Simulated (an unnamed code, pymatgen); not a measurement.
# Powder pattern of Na3V

Space group Fm-3m (no. 225), a = 7.6995 Å.

| site | atom | x | y | z |
| --- | --- | --- | --- | --- |
| 4a | V | 0 | 0 | 0 |
| 8c | Na | 1/4 | 1/4 | 3/4 |
| 4b | Na | 1/2 | 0 | 0 |

A made-up structure: cell and coordinates come from a PBEsol relaxation of a made-up starting structure.

Q: Which lines appear with Cu Kα (mean) X-rays, λ = 1.54184 Å between 0° and 115°, and how strong are they (lines of intensity 2 or more; no thermal factor)?

| 2θ (°) | d (Å) | I | hkl |
| --- | --- | --- | --- |
| 19.974 | 4.4453 | 11.2 | 111 |
| 23.103 | 3.8497 | 5.7 | 200 |
| 32.902 | 2.7222 | 100.0 | 220 |
| 38.790 | 2.3215 | 5.3 | 311 |
| 47.219 | 1.9249 | 16.9 | 400 |
| 51.754 | 1.7664 | 2.1 | 331 |
| 58.749 | 1.5717 | 32.8 | 422 |
| 68.999 | 1.3611 | 9.4 | 440 |
| 78.581 | 1.2174 | 12.2 | 620 |
| 87.846 | 1.1113 | 2.9 | 444 |
| 97.055 | 1.0289 | 14.1 | 642 |

The strongest lines are 220 at 32.90°, 422 at 58.75° and 400 at 47.22°. Calculated with pymatgen: kinematic powder X-ray diffraction, neutral independent atoms without anomalous dispersion, Lorentz-polarisation factor of an unpolarised beam without monochromator.

Intensity goes as |F|² × multiplicity × Lorentz-polarisation factor, with F = Σ f exp(−B s²) × Σ exp 2πi(hx + ky + lz) over the elements, s = sin θ/λ (f in electrons):

| hkl | s (Å⁻¹) | V: f·T × phase sum | Na: f·T × phase sum | abs F | m | LP | I |
| --- | --- | --- | --- | --- | --- | --- | --- |
| 220 | 0.184 | 17.54 × (4.00) | 8.56 × (12.00) | 172.9 | 12 | 22.2 | 100.0 |
| 331 | 0.283 | 14.46 × (4.00) | 7.13 × (-4.00) | 29.3 | 24 | 8.1 | 2.1 |
| 400 | 0.260 | 15.13 × (4.00) | 7.46 × (12.00) | 150.0 | 6 | 9.9 | 16.9 |

For 220, |F| is 100 % of what all atoms in phase would give; for 331 it is 20 %.

Q: Which lines appear with neutrons of λ = 2.0775 Å between 0° and 90°, and how strong are they (lines of intensity 0.1 or more; isotropic B of 0.36 Å² (V) and 0.45 Å² (Na))?

```tsv
2θ (°)	d (Å)	I	hkl
27.027	4.4453	25.1	111
31.307	3.8497	14.2	200
44.864	2.7222	100.0	220
53.161	2.3215	21.7	311
55.724	2.2227	6.7	222
65.319	1.9249	26.6	400
72.040	1.7664	13.5	331
74.219	1.7217	12.9	420
82.741	1.5717	77.2	422
89.018	1.4818	13.9	511, 333
```

The strongest lines are 220 at 44.86°, 422 at 82.74° and 400 at 65.32°. Calculated with pymatgen: kinematic powder neutron diffraction, constant wavelength, bound coherent scattering lengths of natural elements, Lorentz factor 1/(sin² θ cos θ), nuclear scattering alone.

Intensity goes as |F|² × multiplicity × Lorentz factor, with F = Σ b exp(−B s²) × Σ exp 2πi(hx + ky + lz) over the elements, s = sin θ/λ (b in fm):

| hkl | s (Å⁻¹) | V: b·T × phase sum | Na: b·T × phase sum | abs F | m | L | I |
| --- | --- | --- | --- | --- | --- | --- | --- |
| 220 | 0.184 | -0.38 × (4.00) | 3.58 × (12.00) | 41.4 | 12 | 7.4 | 100.0 |
| 222 | 0.225 | -0.38 × (4.00) | 3.55 × (-4.00) | 15.7 | 8 | 5.2 | 6.7 |
| 111 | 0.112 | -0.38 × (4.00) | 3.61 × (-4.00) | 16.0 | 8 | 18.8 | 25.1 |

For 220, |F| is 93 % of what all atoms in phase would give; for 222 it is 36 %.

Scattering powers: V Z = 23, b = -0.3824 fm and Na Z = 11, b = 3.63 fm. V scatters neutrons with a negative length.

What the underlying runs cost (Na3V), all on 4 threads of Intel Xeon 6975P-C (Granite Rapids), shared host:

| program | run | level | atoms | k-mesh | cutoff | wall time |
| --- | --- | --- | --- | --- | --- | --- |
| pymatgen | X-ray powder pattern | – | – | – | – | 1.1 s |
| pymatgen | neutron powder pattern | – | – | – | – | 1 s |
| unnamed code | cell relaxation | PBEsol, spin-polarised | 4 | 6×6×6 | 420 eV | 3.4 s |

[Logs are printed without paths, hosts, clocks, repeated set-up lines and the standing remarks that a program may print on its own settings, such as how far it seeks lower states.]

[A formula made up here can match a known compound.]
